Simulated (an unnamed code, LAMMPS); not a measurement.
# Elastic response of glassy CaAl2SiO6 (110 atoms), part 2 of 3

How stiff is glassy CaAl2SiO6 (110 atoms), and how do its levels respond to strain?

unnamed code; Kohn-Sham DFT, PBE, PAW (set soft_2), plane waves.

The cell: 22 Al, 11 Ca, 66 O and 11 Si. The quench rate of 10 K/ps is orders of magnitude faster than experiment. The network of bonds at the start is that of the classical potential that made the cell. The Brillouin zone is sampled at Γ only.

So far. Step 2 (Single point at the start): The r.m.s. force at the start is 1.0 eV/Å. Step 3 (Cell and atoms relaxed): The relaxation converged after 22 steps, with a largest force component of 0.031 eV/Å.

**4. Single point at the relaxed geometry**

One more single point at the end of the walk gives the fuller output and checks the residual forces.

Contents of input.yaml:

```yaml
crystal:
  lattice:
    - [11.00922, 0.10278, 0.05299]
    - [0.10278, 11.30332, 0.03281]
    - [0.05299, 0.03281, 11.39749]
  atoms:
    - { symbol: Al, position: [0.20342, 0.28974, 0.42111] }
    - { symbol: Al, position: [0.07994, 0.79818, 0.52567] }
    - { symbol: Al, position: [0.96059, 0.8711, 0.76481] }
    - { symbol: Al, position: [0.59511, 0.12937, 0.8703] }
    - { symbol: Al, position: [0.06933, 0.75597, 0.08823] }
    - { symbol: Al, position: [0.78872, 0.24095, 0.02918] }
    [... 98 atom lines left out ...]
    - { symbol: Si, position: [0.31659, 0.03602, 0.84379] }
    - { symbol: Si, position: [0.95148, 0.13252, 0.80426] }
    - { symbol: Si, position: [0.0603, 0.45894, 0.26791] }
    - { symbol: Si, position: [0.55003, 0.77393, 0.65154] }
    - { symbol: Si, position: [0.62652, 0.37096, 0.71584] }
    - { symbol: Si, position: [0.84779, 0.37706, 0.52572] }
kpoints:
  mp_grid: { grid: [1, 1, 1] }
hamiltonian:
  xc: pbe
scf:
  occupations: { method: fermi_dirac, width: 0.05 }
output:
  forces: true
  stress: true
  populations: intrinsic
  dos:
    method: { smearing: { sigma: 0.15 } }
    de: 0.1
    projected: { site_lists: { Al: [Al], Ca: [Ca], O: [O], Si: [Si] } }
  eigenvalues: true
  write_density: true
  write_potential: true
  volumetric_format: npy
  elf: true
```

Command:

```bash
$ dft run input.yaml --threads 4 --pin off --max-ram 8192MiB --backend cpu --events-out ev --progress --plain --runs-dir out
```

Numbers of over 12 decimals in the logs are rounded to 6 here.

Output:

```text
[...]
Crystal: 110 atoms, lattice volume = 1418.148 Å³
Basis set: ecut = 420 eV, 27745 PW (Γ), exchange–correlation on 150×160×160 points (8 copies of the dense FFT grid, shifted against one another)
Bands: 418, of which v1, the nominal top of the filled ones, is band 308 counted from 1 (307 counted from 0)
Symmetry: 1 space group operations
[...]
k-points: 1
[...]
SCF iter   1: F=—  HF=-76408.211028 eV  |F-HF|=—  |Δ(HF+E_count)|=         —  Δρ=1.87e-3  dr2=5.44e-2  ethr=1.77e-3  ⟨swp⟩=7.0  Hψ=1983  notcnv=0  defer=82
[...]
SCF iter   9: F=-76408.223037 eV  HF=-76408.223037 eV  |F-HF|=7.44e-9  |Δ(HF+E_count)|=   2.48e-7  Δρ=1.81e-6  dr2=4.44e-8  ethr=1.62e-11  ⟨swp⟩=18.0  Hψ=3911  notcnv=0
SCF 1 converged in 9 iterations: F = -76408.223037 eV  dr2 = 4.44e-8
[...]
SCF converged after 9 iterations
Free energy (F): -76408.223037 eV
[...]
Internal energy: -76408.223037 eV  (E = F + TS)
E sigma→0 (E₀):  -76408.223037 eV
Fermi energy:    6.599259 eV
[...]
--- Forces (eV/Å), atoms counted from 1 ---
  atom   1  Al     0.00518193     0.00550525     0.01251741
  atom   2  Al     0.00088892    -0.00040766     0.00577419
  atom   3  Al     0.00526304     0.01451388    -0.01111489
  atom   4  Al     0.00054848     0.00185762    -0.00543069
  atom   5  Al    -0.00352358     0.00164058     0.00110036
  atom   6  Al    -0.00787809    -0.01252561     0.00611255
  atom   7  Al    -0.00269804    -0.00636821    -0.00732749
  atom   8  Al     0.01005372     0.00377272     0.00060356
  atom   9  Al    -0.00476911    -0.00741985    -0.01114579
  atom  10  Al     0.00014623     0.00018536     0.00998344
  atom  11  Al     0.00050169    -0.00746139     0.01018942
  atom  12  Al    -0.00105452     0.01355102     0.00352039
  atom  13  Al     0.00245401     0.00554022     0.01188240
  atom  14  Al     0.00205687     0.00466008     0.00320046
[...]
atom 109  Si     0.00227175     0.01682527     0.00072781
  atom 110  Si    -0.01216749     0.01079185     0.01442050
  max |Σ_I F_I| component: 5.94e-5 eV/Å
--- Stress (GPa, compression-positive) ---
        0.021168       0.005389      -0.002395
        0.005379       0.009886      -0.001563
       -0.002389      -0.001572       0.001878
  P = ⅓ Tr σ = 0.0110 GPa (0.110 kbar)
--- Band table (eV) ---
[...]
--- intrinsic populations: 110 sites ---
  site symbol       q [e]
     0     Al      1.7362
     1     Al      1.6832
     2     Al      1.6359
[...]
109     Si      2.3591
  spilling = -0.000000 (of n_electrons = 616.000000)
```

The job ended after 25 s (4 threads of Intel Xeon Platinum 8375C at 2.90GHz (Ice Lake), shared host; peak memory 2 GiB; 88 s of CPU time).

Read from the output:

| Item | Value |
| --- | --- |
| free energy | -76408.2230 eV |
| free energy per atom | -694.6202 eV/atom |
| SCF cycles | 9 |
| pressure | 0.01098 GPa |
| r.m.s. force component | 0.00673 eV/Å |
| longest force | 0.02956 eV/Å |
| Fermi energy | 6.599 eV |
| gap (highest filled to lowest empty level) | 3.507 eV |

Intrinsic-atomic-orbital charges by element and coordination:

```tsv
element	coordination	atoms	mean charge (e)	spread	least	most
Al	all	22	1.27	0.0586	1.13	1.36
Al	4	19	1.28	0.0609	1.13	1.36
Al	5	3	1.24	0.0143	1.22	1.25
Ca	all	11	1.80	0.0192	1.77	1.83
Ca	4	1	1.82	0	1.82	1.82
Ca	6	7	1.80	0.0184	1.77	1.83
Ca	7	3	1.80	0.0217	1.78	1.83
O	all	66	-1.00	0.102	-1.30	-0.869
O	2	9	-0.926	0.0222	-0.966	-0.895
O	3	45	-1.00	0.102	-1.30	-0.869
O	4	11	-1.06	0.109	-1.26	-0.885
O	5	1	-1.03	0	-1.03	-1.03
Si	all	11	1.66	0.0375	1.60	1.71
```

Density of states as counts of states in windows of 1 eV (from the Fermi level), total and the larger projections:

```tsv
from (eV)	to (eV)	total	O p	Al p
-14	-11	0.0	0.0	0.0
-11	-10	5.8	3.9	0.1
-10	-9	10.3	7.1	0.3
-9	-8	17.0	12.5	0.6
-8	-7	34.2	26.1	1.8
-7	-6	44.9	35.6	3.5
-6	-5	62.3	52.6	4.2
-5	-4	76.1	68.8	2.6
-4	-3	88.4	83.0	1.5
-3	-2	53.1	50.6	0.7
-2	-1	3.9	3.7	0.1
-1	1	0.0	0.0	0.0
1	2	2.0	0.0	0.0
2	3	0.5	0.0	0.1
3	4	21.0	1.7	3.1
4	5	59.6	3.7	8.3
```

Between -26 and -14 eV lie 198 more states.

The levels nearest the highest filled one (over half full), pooled over k-points and spins:

```tsv
level less the highest filled one (eV)	occupation
-0.458	2
-0.446	2
-0.305	2
-0.290	2
-0.248	2
0	2
3.51	0
4.86	0
5.05	0
5.15	0
5.21	0
5.32	0
```

Electrostatic potential energy in the ab plane at fractional z = 0.268, with atoms of Al and Ca and O and Si within 0.2 Å of it. With pseudopotentials it is smooth inside the atoms' cores, unlike the true potential.

Ten even steps from '_' (-39 eV) to '@' (10 eV), each cell a mean:
```
@@@@%%%%%%%%++++%%@@@@@@@@@@@@##**++++**%%++::--##%%########%%
@@@@@@@@@@@@@@%%@@@@@@@@@@@@%%##++****++##::____++%%##**##%%@@
@@@@@@@@@@@@%%##**++**%%@@@@@@%%**++++**%%**====%%@@%%%%%%@@@@
@@@@@@@@@@@@##--____..**%%@@@@@@%%####%%@@@@@@@@@@@@@@@@@@@@@@
@@@@@@@@@@%%##::______==%%@@@@@@@@@@@@@@@@@@@@@@@@@@%%%%%%@@@@
@@@@@@@@@@@@%%++::..--**%%@@@@@@@@@@@@@@@@@@@@@@%%##******%%@@
@@@@@@@@@@@@@@%%######%%@@@@@@@@@@@@@@@@@@@@@@%%##++**##****%%
@@@@@@@@@@@@@@@@@@@@@@@@@@@@@@@@@@@@@@@@@@**==++##++**##****%%
%%@@@@@@@@@@@@@@@@@@@@@@@@@@@@@@@@@@@@@@@@**--++%%##++++******
--%%@@@@@@@@@@@@@@@@@@@@@@@@@@@@@@@@@@@@@@@@%%%%@@%%%%%%**..__
..**##%%@@@@@@@@@@@@@@@@@@@@@@@@@@@@@@@@@@@@@@@@@@@@@@@@**..__
==::..==##@@@@@@@@@@@@@@%%%%%%@@@@@@@@@@@@@@%%%%%%%%@@@@@@##++
..______++%%@@@@@@@@@@%%##******%%@@@@@@@@%%##**++**##%%@@@@##
::____..**%%@@@@@@@@@@##++****++##@@@@@@@@%%**--..--**%%@@%%##
--++++**%%@@@@@@@@@@@@##++****++######@@@@%%##==--==##%%%%++::
..##%%@@@@@@@@@@@@@@@@@@##****####----**@@@@%%######%%@@##::__
++%%@@@@@@@@@@@@@@@@@@@@@@@@@@@@@@##**%%@@@@@@@@@@@@@@@@@@++--
##%%@@@@@@@@@@@@@@@@@@@@@@@@@@@@@@@@@@@@@@@@@@@@@@@@@@@@@@%%##
++##%%@@@@@@@@@@@@%%####%%%%@@@@@@@@@@@@@@@@@@@@@@@@@@@@##**++
++**%%%%%%@@@@@@##==....==##%%@@@@@@@@@@%%%%%%%%@@@@@@@@##++++
**##%%@@@@@@@@%%**..____..**%%@@@@@@@@@@%%####%%@@@@@@@@%%##**
##%%%%%%@@@@@@@@##::____::**%%@@##%%@@@@%%####%%@@@@@@@@%%++++
--%%%%##%%%%@@@@%%##++++##%%@@@@%%%%@@@@@@%%%%@@@@@@@@@@==____
==%%########++++%%@@%%%%@@@@@@@@%%####%%@@@@@@@@@@@@%%%%++....
```
Columns run along a (11.0 Å; values clipped at the 3rd and 97th percentile), rows up along b (11.3 Å). Atoms in or near the plane, at fractional coordinates: Al at (0.87, 0.70), Ca at (0.29, 0.81), Ca at (0.35, 0.13), O at (0.97, 0.57), O at (0.98, 0.35), O at (0.96, 0.04), O at (0.73, 0.93), Si at (0.06, 0.46).

ELF in the ab plane at fractional z = 0.268, with atoms of Al and Ca and O and Si within 0.2 Å of it. It is the smooth field of the valence electrons, not physical close to the nuclei.

Ten even steps from '0' (0.01) to '9' (0.86), each cell a mean:
```
7412689986101232100289899614788
1000246641003676300398579820222
0000001245412576410389999611221
3000002899951232110136664112566
5100004999981000010000100014788
4100002799961000000001211003687
1000000134310000000147775100132
2100011100000000001489999500023
8620001100011000001489998502799
9851000001344210000268985216986
8952000003677520000023321016985
9621210003788630000000011102689
2121220001578520011000367620123
6311210000132001466410599950246
9841100000110005999850489832798
8851000002343117999982034303985
9720000013443114799972000002799
6312442001221001466630023421268
1257885101221000111100025653111
0378986138998301221001113553100
3235652059999515775113311211366
8411111138999328997302210003799
9731356632674127897300110027976
9832699984000013564125775227987
```
Columns run along a (11.0 Å), rows up along b (11.3 Å). Atoms in or near the plane, at fractional coordinates: Al at (0.87, 0.70), Ca at (0.29, 0.81), Ca at (0.35, 0.13), O at (0.97, 0.57), O at (0.98, 0.35), O at (0.96, 0.04), O at (0.73, 0.93), Si at (0.06, 0.46).

Filled and empty levels are parted by 3.51 eV (at Γ alone); a semilocal functional tends to put such gaps too low. In a disordered cell it changes from sample to sample, and tail or defect levels can set it. Mean intrinsic-atomic-orbital charges: Al +1.27, Ca +1.80, O -1.00, Si +1.66 e.

**5. Volume -3 %**

The relaxed cell is scaled evenly and the atoms are relaxed again; the stress at the end gives one point of P(V).

input.yaml, the sections that differ from step 4:

```yaml
crystal:
  lattice:
    - [10.89801, 0.10174, 0.05245]
    - [0.10174, 11.18914, 0.03248]
    - [0.05245, 0.03248, 11.28236]
  atoms:
    [... the 110 atom lines of step 4 ...]
output:
  forces: true
  eigenvalues: true
  stress: true
relax:
  f_tol: 0.05
  max_steps: 70
# kpoints, hamiltonian, scf: as in step 4
```

Output:

```text
Warning: output.stress: scf.convergence.dr2_threshold = 1e-7 eV (the SCF's general default) is looser than the 1.08e-8 eV advised for a printed stress (1e-10 eV for each atom of the cell: 110, of which 108 are counted). What an SCF threshold leaves in a stress goes as its square root, and in the free energy as the threshold itself, and one threshold admits the most on a small cell: [...]
[...]
Crystal: 110 atoms, lattice volume = 1375.605 Å³
Basis set: ecut = 420 eV, 26895 PW (Γ), exchange–correlation on 150×150×160 points (8 copies of the dense FFT grid, shifted against one another)
Bands: 418, of which v1, the nominal top of the filled ones, is band 308 counted from 1 (307 counted from 0)
Symmetry: 1 space group operations
[...]
k-points: 1
[...]
SCF iter   1: F=—  HF=-76407.578459 eV  |F-HF|=—  |Δ(HF+E_count)|=         —  Δρ=1.95e-3  dr2=5.72e-2  ethr=1.77e-3  ⟨swp⟩=7.0  Hψ=1985  notcnv=0  defer=79
[...]
SCF iter   5: F=—  HF=-76407.587201 eV  |F-HF|=—  |Δ(HF+E_count)|=   5.18e-5  Δρ=9.04e-5  dr2=1.04e-4  ethr=5.61e-8  ⟨swp⟩=2.0  Hψ=523  notcnv=0  defer=101
SCF iter   6: F=-76407.587211 eV  HF=-76407.587214 eV  |F-HF|=2.61e-6  |Δ(HF+E_count)|=   1.29e-5  Δρ=3.60e-5  dr2=1.64e-5  ethr=1.01e-8  ⟨swp⟩=13.0  Hψ=2596  notcnv=0
SCF 1 converged in 6 iterations: F = -76407.587211 eV  dr2 = 1.64e-5
[...]
relax step   1: F+E_penalty+E_count = -76407.58721090 eV  Δ(F+E_penalty+E_count) = +0.000e0 eV  max|allowed force component| = 4.730e-1 eV/Å  Δτ_max = 0.0000 Å  (6 SCF iters, dr2 threshold 6.25e-5 eV, accepted)
[...]
relax step   2: F+E_penalty+E_count = -76407.76661859 eV  Δ(F+E_penalty+E_count) = -1.794e-1 eV  max|allowed force component| = 3.484e-1 eV/Å  Δτ_max = 0.0422 Å  (6 SCF iters, dr2 threshold 1.40e-5 eV, accepted)
[...]
relax step   3: F+E_penalty+E_count = -76407.86417989 eV  Δ(F+E_penalty+E_count) = -9.756e-2 eV  max|allowed force component| = 1.355e-1 eV/Å  Δτ_max = 0.0442 Å  (7 SCF iters, dr2 threshold 7.58e-6 eV, accepted)
relax step   4: F+E_penalty+E_count = -76407.69284074 eV  Δ(F+E_penalty+E_count) = +1.713e-1 eV  max|allowed force component| = 6.199e-1 eV/Å  Δτ_max = 0.2000 Å  (9 SCF iters, dr2 threshold 2.78e-6 eV, rejected (line search))
relax step   5: F+E_penalty+E_count = -76407.89473614 eV  Δ(F+E_penalty+E_count) = -3.056e-2 eV  max|allowed force component| = 8.886e-2 eV/Å  Δτ_max = 0.0650 Å  (9 SCF iters, accepted)
relax step   6: F+E_penalty+E_count = -76407.90377478 eV  Δ(F+E_penalty+E_count) = -9.039e-3 eV  max|allowed force component| = 1.404e-1 eV/Å  Δτ_max = 0.1000 Å  (9 SCF iters, accepted)
relax step   7: F+E_penalty+E_count = -76407.90745050 eV  Δ(F+E_penalty+E_count) = -3.676e-3 eV  max|allowed force component| = 6.854e-2 eV/Å  Δτ_max = 0.1500 Å  (7 SCF iters, dr2 threshold 8.47e-6 eV, accepted)
relax step   8: F+E_penalty+E_count = -76407.91287783 eV  Δ(F+E_penalty+E_count) = -5.427e-3 eV  max|allowed force component| = 6.553e-2 eV/Å  Δτ_max = 0.0330 Å  (8 SCF iters, accepted)
[...]
relax step   9: F+E_penalty+E_count = -76407.91417080 eV  Δ(F+E_penalty+E_count) = -1.293e-3 eV  max|allowed force component| = 3.906e-2 eV/Å  Δτ_max = 0.0660 Å  (9 SCF iters, accepted)
SCF converged after 9 iterations
Free energy (F): -76407.914171 eV
[...]
Internal energy: -76407.914171 eV  (E = F + TS)
E sigma→0 (E₀):  -76407.914171 eV
Fermi energy:    6.984090 eV
[...]
Σ components = -76407.914171   (vs F -76407.914171, Δ=0.00e0)
--- Forces (eV/Å), atoms counted from 1 ---
  atom   1  Al    -0.02556988     0.02989654     0.01981766
  atom   2  Al    -0.00581239    -0.01352441     0.01472927
  atom   3  Al     0.01754829    -0.02034352    -0.00747266
  atom   4  Al     0.00648148     0.00073886    -0.00853283
[...]
atom 110  Si     0.01659529     0.00607027     0.01712338
  max |Σ_I F_I| component: 1.21e-4 eV/Å
--- Stress (GPa, compression-positive) ---
        2.456044       0.063361      -0.172914
        0.063351       2.330309       0.015440
       -0.172909       0.015434       2.215439
  P = ⅓ Tr σ = 2.3339 GPa (23.339 kbar)
--- Band table (eV) ---
[...]
--- Relaxed structure (9 steps of the walk, 8 accepted, 0 SCFs on fresh bases) ---
  F+E_penalty+E_count = -76407.91417080 eV   max|allowed force component| = 3.906e-2 eV/Å
  atoms:
    - { symbol: Al, position: [0.204127, 0.288267, 0.422713] }
    - { symbol: Al, position: [0.078378, 0.798092, 0.525832] }
    - { symbol: Al, position: [0.962698, 0.868159, 0.767057] }
    - { symbol: Al, position: [0.598506, 0.129804, 0.868664] }
[...]
- { symbol: Si, position: [0.846261, 0.381623, 0.521632] }
```

It took 2.4 min on 4 threads; peak memory 2 GiB.

The program notes that the SCF threshold is loose for the stress.

The relaxation converged after 9 steps, 0.327 eV below its start, with a largest force component of 0.039 eV/Å.

Volume -3 %: the energy stands 0.309 eV above that of the reference, at a pressure of 2.33 GPa.

**6. Volume +3 %**

The relaxed cell is scaled to another volume.

input.yaml, the sections that differ from step 5:

```yaml
crystal:
  lattice:
    - [11.11823, 0.1038, 0.05351]
    - [0.1038, 11.41524, 0.03313]
    - [0.05351, 0.03313, 11.51034]
  atoms:
    [... the 110 atom lines of step 4 ...]
# kpoints, hamiltonian, scf, output, relax: as in step 5
```

Output:

```text
[...]
Crystal: 110 atoms, lattice volume = 1460.692 Å³
Basis set: ecut = 420 eV, 28537 PW (Γ), exchange–correlation on 150×160×160 points (8 copies of the dense FFT grid, shifted against one another)
Bands: 418, of which v1, the nominal top of the filled ones, is band 308 counted from 1 (307 counted from 0)
Symmetry: 1 space group operations
[...]
k-points: 1
[...]
SCF iter   1: F=—  HF=-76407.635092 eV  |F-HF|=—  |Δ(HF+E_count)|=         —  Δρ=1.81e-3  dr2=5.26e-2  ethr=1.77e-3  ⟨swp⟩=6.0  Hψ=1822  notcnv=0  defer=101
[...]
SCF iter   5: F=—  HF=-76407.649999 eV  |F-HF|=—  |Δ(HF+E_count)|=   5.52e-5  Δρ=9.50e-5  dr2=1.24e-4  ethr=6.01e-8  ⟨swp⟩=2.0  Hψ=514  notcnv=0  defer=101
SCF iter   6: F=-76407.650009 eV  HF=-76407.650011 eV  |F-HF|=2.05e-6  |Δ(HF+E_count)|=   1.18e-5  Δρ=3.64e-5  dr2=1.84e-5  ethr=1.01e-8  ⟨swp⟩=16.0  Hψ=2725  notcnv=0
SCF 1 converged in 6 iterations: F = -76407.650009 eV  dr2 = 1.84e-5
[...]
relax step   1: F+E_penalty+E_count = -76407.65000921 eV  Δ(F+E_penalty+E_count) = +0.000e0 eV  max|allowed force component| = 4.235e-1 eV/Å  Δτ_max = 0.0000 Å  (6 SCF iters, dr2 threshold 6.25e-5 eV, accepted)
[...]
relax step   2: F+E_penalty+E_count = -76407.81368924 eV  Δ(F+E_penalty+E_count) = -1.637e-1 eV  max|allowed force component| = 3.245e-1 eV/Å  Δτ_max = 0.0501 Å  (6 SCF iters, dr2 threshold 1.12e-5 eV, accepted)
[...]
relax step   3: F+E_penalty+E_count = -76407.89284784 eV  Δ(F+E_penalty+E_count) = -7.916e-2 eV  max|allowed force component| = 1.199e-1 eV/Å  Δτ_max = 0.0393 Å  (7 SCF iters, dr2 threshold 6.58e-6 eV, accepted)
relax step   4: F+E_penalty+E_count = -76407.79675701 eV  Δ(F+E_penalty+E_count) = +9.609e-2 eV  max|allowed force component| = 4.296e-1 eV/Å  Δτ_max = 0.2000 Å  (10 SCF iters, rejected (line search))
relax step   5: F+E_penalty+E_count = -76407.92805606 eV  Δ(F+E_penalty+E_count) = -3.521e-2 eV  max|allowed force component| = 1.314e-1 eV/Å  Δτ_max = 0.0903 Å  (10 SCF iters, accepted)
relax step   6: F+E_penalty+E_count = -76407.94841282 eV  Δ(F+E_penalty+E_count) = -2.036e-2 eV  max|allowed force component| = 6.152e-2 eV/Å  Δτ_max = 0.1000 Å  (9 SCF iters, accepted)
relax step   7: F+E_penalty+E_count = -76407.94751217 eV  Δ(F+E_penalty+E_count) = +9.007e-4 eV  max|allowed force component| = 3.704e-1 eV/Å  Δτ_max = 0.1237 Å  (9 SCF iters, rejected (line search))
relax step   8: F+E_penalty+E_count = -76407.96034856 eV  Δ(F+E_penalty+E_count) = -1.194e-2 eV  max|allowed force component| = 1.299e-1 eV/Å  Δτ_max = 0.0618 Å  (9 SCF iters, accepted)
relax step   9: F+E_penalty+E_count = -76407.96610287 eV  Δ(F+E_penalty+E_count) = -5.754e-3 eV  max|allowed force component| = 1.010e-1 eV/Å  Δτ_max = 0.0734 Å  (7 SCF iters, dr2 threshold 3.70e-6 eV, accepted)
relax step  10: F+E_penalty+E_count = -76407.98074022 eV  Δ(F+E_penalty+E_count) = -1.464e-2 eV  max|allowed force component| = 5.612e-2 eV/Å  Δτ_max = 0.1125 Å  (7 SCF iters, dr2 threshold 6.15e-6 eV, accepted)
relax step  11: F+E_penalty+E_count = -76407.98321752 eV  Δ(F+E_penalty+E_count) = -2.477e-3 eV  max|allowed force component| = 8.609e-2 eV/Å  Δτ_max = 0.0932 Å  (9 SCF iters, accepted)
relax step  12: F+E_penalty+E_count = -76407.85919199 eV  Δ(F+E_penalty+E_count) = +1.240e-1 eV  max|allowed force component| = 5.908e-1 eV/Å  Δτ_max = 0.2000 Å  (10 SCF iters, rejected (line search))
relax step  13: F+E_penalty+E_count = -76407.98880127 eV  Δ(F+E_penalty+E_count) = -5.584e-3 eV  max|allowed force component| = 5.758e-2 eV/Å  Δτ_max = 0.0288 Å  (10 SCF iters, accepted)
relax step  14: F+E_penalty+E_count = -76407.97688279 eV  Δ(F+E_penalty+E_count) = +1.192e-2 eV  max|allowed force component| = 1.263e-1 eV/Å  Δτ_max = 0.1000 Å  (9 SCF iters, rejected (line search))
[...]
relax step  15: F+E_penalty+E_count = -76407.99028283 eV  Δ(F+E_penalty+E_count) = -1.482e-3 eV  max|allowed force component| = 3.530e-2 eV/Å  Δτ_max = 0.0134 Å  (9 SCF iters, accepted)
SCF converged after 9 iterations
Free energy (F): -76407.990283 eV
[...]
Internal energy: -76407.990283 eV  (E = F + TS)
E sigma→0 (E₀):  -76407.990283 eV
Fermi energy:    6.269771 eV
[...]
Σ components = -76407.990283   (vs F -76407.990283, Δ=0.00e0)
--- Forces (eV/Å), atoms counted from 1 ---
  atom   1  Al    -0.02203287     0.00118788     0.00261273
  atom   2  Al    -0.00191472     0.00436431    -0.00776814
  atom   3  Al     0.00453679    -0.00504641    -0.00027067
  atom   4  Al    -0.01317000     0.01609962    -0.00385037
[...]
atom 110  Si     0.00798762    -0.00011399     0.03042283
  max |Σ_I F_I| component: 6.85e-5 eV/Å
--- Stress (GPa, compression-positive) ---
       -1.861895      -0.163228       0.296069
       -0.163239      -2.117587       0.016162
        0.296074       0.016147      -1.120683
  P = ⅓ Tr σ = -1.7001 GPa (-17.001 kbar)
--- Band table (eV) ---
[...]
--- Relaxed structure (15 steps of the walk, 11 accepted, 0 SCFs on fresh bases) ---
  F+E_penalty+E_count = -76407.99028283 eV   max|allowed force component| = 3.530e-2 eV/Å
  atoms:
    - { symbol: Al, position: [0.200559, 0.290449, 0.418940] }
    - { symbol: Al, position: [0.079030, 0.799944, 0.525523] }
    - { symbol: Al, position: [0.959336, 0.871385, 0.764419] }
    - { symbol: Al, position: [0.593389, 0.127390, 0.871183] }
[...]
- { symbol: Si, position: [0.847133, 0.373292, 0.524821] }
```

Run time: 4.4 min. Hardware: 4 threads; peak memory 2.1 GiB; 16 min of CPU time.

The relaxation converged after 15 steps, 0.340 eV below its start, with a largest force component of 0.035 eV/Å.

Volume +3 %: the energy stands 0.233 eV above that of the reference, at a pressure of -1.70 GPa.

**7. Volume -6 %**

The relaxed cell is scaled to another volume.

Input and log are left out; they have the form of those shown for this kind of step.

It took 4 min on 4 threads of Intel Xeon Platinum 8375C at 2.90GHz (Ice Lake), shared host; peak memory 1.9 GiB.

The relaxation converged after 15 steps, 1.40 eV below its start, with a largest force component of 0.027 eV/Å.

Volume -6 %: the energy stands 1.26 eV above that of the reference, at a pressure of 4.95 GPa.

(Part 2 of 3 ends here.)

[Logs are printed without paths, hosts, clocks, repeated set-up lines and the standing remarks that a program may print on its own settings, such as how far it seeks lower states.]

[Hosts, paths, dates, database ids (printed as entryN), source tags and the programs' standing remarks are cut or masked in the printed files.]
